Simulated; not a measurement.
# Calculated records

### HfO2 (model cell, started as fluorite): the cell at rest

The structure is cubic, space group Fm-3m (No. 225). The conventional cell has a = 5.098 Å, b = 5.098 Å, c = 5.098 Å, α = 90.00°, β = 90.00°, γ = 90.00°. Nearest to Hf lie 8 O at 2.21 Å. O has 4 Hf at 2.21 Å nearest. Farther neighbours and most contacts between anions are not listed.

```xyz
3
Lattice="0.0000 2.5490 2.5490 2.5490 0.0000 2.5490 2.5490 2.5490 0.0000" Properties=species:S:1:pos:R:3 pbc="T T T"
Hf    0.0000    0.0000    0.0000
O     1.2745    1.2745    1.2745
O     3.8236    3.8236    3.8236
```

| Item | Value |
| --- | --- |
| method | DFT PBE, scalar-relativistic, plane waves, PAW; PAW set soft_1 |
| program | unnamed code |
| settings of one run | cutoff 420 eV, 8×8×8 k-mesh, fixed occupations, PAW set soft 1 |
| cost | 3 runs, 5.2 s in all on 4 threads of Arm Neoverse V1, shared host (the runs of this entry) |
| notes | Spin-orbit coupling is left out, which can matter for the heavy elements here. The starting cell was built on a prototype and not taken from a measurement, so the phase need not exist. |
| space group after relaxation (within 0.01 Å) | Fm-3m |
| lattice constant a | 5.098 Å |
| lattice constant b | 5.098 Å |
| lattice constant c | 5.098 Å |
| volume per atom | 11.0 Å³ |
| gap on the k-mesh | 3.75 eV |

The forces vanish by symmetry and the pressure is 0.005 GPa, within the tolerances set. The cell now holds 11.04 Å³/atom. The relaxation keeps the symmetry of its start, so it says nothing on stability against lower symmetry.

[Logs are printed without paths, hosts, clocks, repeated set-up lines and the standing remarks that a program may print on its own settings, such as how far it seeks lower states.]

[Hosts, paths, dates, database ids (printed as entryN), source tags and the programs' standing remarks are cut or masked in the printed files.]
